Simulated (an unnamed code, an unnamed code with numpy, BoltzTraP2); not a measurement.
## LaCuTe2 (invented, started as alpha-NaFeO2): Seebeck coefficient, 300 K against p-type doping, fitted and tested on a withheld row

System: LaCuTe2 (invented, started as alpha-NaFeO2), 1 Cu, 1 La and 2 Te in the cell, space group R-3m. Cell as run: a = 7.061, b = 7.061, c = 7.061 Å, angles 36.3, 36.3, 36.3°, 4 atoms. From the study “Band extrema and thermoelectric coefficients of LaCuTe2 (invented, started as alpha-NaFeO2)”.

Method: DFT PBEsol, scalar-relativistic, plane waves, PAW (unnamed code). Settings shared by all rows: cutoff 420 eV. Semilocal functionals usually give gaps that are too small, and light masses that are too light along with them. Spin–orbit coupling is left out, which can shift and split bands of the heavier elements. The structure was built on a prototype and is not known to exist; its stability against other structures was not tested.

Boltzmann transport in rigid bands with a constant relaxation time, without phonon drag. Mean of the diagonal.

Results; the value marked ? is withheld:

```tsv
p-type doping (cm⁻³)	Seebeck coefficient, 300 K (μV/K)
1.000e17	874.8
1.000e18	677.0
3.000e18	582.6
1.000e19	?
3.000e19	387.1
1.000e20	290.0
3.000e20	208.3
1.000e21	125.7
```

Q: Fit the rows given and predict the Seebeck coefficient, 300 K at p-type doping = 1.000e19 cm⁻³.

**Law.** For a non-degenerate semiconductor the Seebeck coefficient moves by (k/e) ln 10 = 198 μV/K for each decade of carriers, a straight line in log10 n. Only rows with |S| over 200 μV/K (a picked bound, near the onset of degeneracy) and past any maximum of |S| are used. In symbols, S = c0 + c1 log10 n, with Seebeck coefficient, 300 K in μV/K.

**Fit.** Least squares on 6 rows: the means are 18.9052 for log10 n and 503.3 for the value; the sums about the means are Sxx = 8.62863 and Sxy = -1662.62. So c1 = Sxy/Sxx = -192.686 and c0 = 503.3 − c1 × 18.9052 = 4146.06.

```tsv
p-type doping (cm⁻³)	log10 n	computed	fit	computed − fit
1.000e17	17	874.8	870.40	4.40
1.000e18	18	677.0	677.71	-0.71
3.000e18	18.477	582.6	585.80	-3.20
3.000e19	19.477	387.1	393.11	-6.01
1.000e20	20	290.0	292.34	-2.34
3.000e20	20.477	208.3	200.43	7.87
```

The slope is -193 μV/K a decade, 97 % of the non-degenerate 198.

**Prediction.** At p-type doping = 1.000e19 cm⁻³, log10 n = 19, so the law predicts 485.03 μV/K. The computed value is 479.6 μV/K, 5.43 below the prediction (1.1 % of it). The row lies between fitted rows, so this is an interpolation. The miss is about equal to the rms residual of the fit, 4.72.

Wall times in the study that this comes from, which may hold more runs than are used here (unnamed code, PBEsol, LaCuTe2, 4 atoms, cutoff 420 eV), all on 2 threads of Intel Xeon Platinum 8259CL at 2.50GHz (Skylake/Cascade Lake), shared host:

| run | k-mesh | dense mesh | runs | wall time |
| --- | --- | --- | --- | --- |
| SCF | 6×6×6 | – | 1 | 4.7 s |
| cell relaxation | 6×6×6 | – | 1 | 24 s |
| cell relaxation | 9×9×9 | – | 2 | 41 to 45 s each |
| SCF | 9×9×9 | – | 1 | 11 s |
| SCF, dense-mesh levels and bands, from a saved state | 9×9×9 | 18×18×18 | 1 | 46 s |
| SCF and states at listed k-points, from a saved state | 9×9×9 | – | 3 | 9.7 to 20 s each |

[Launcher and loader lines and one remark on files are left out of these logs.]

[Logs are printed without paths, hosts, clocks, repeated set-up lines and the standing remarks that a program may print on its own settings, such as how far it seeks lower states.]

[Hosts, paths, dates, database ids (printed as entryN), source tags and the programs' standing remarks are cut or masked in the printed files.]
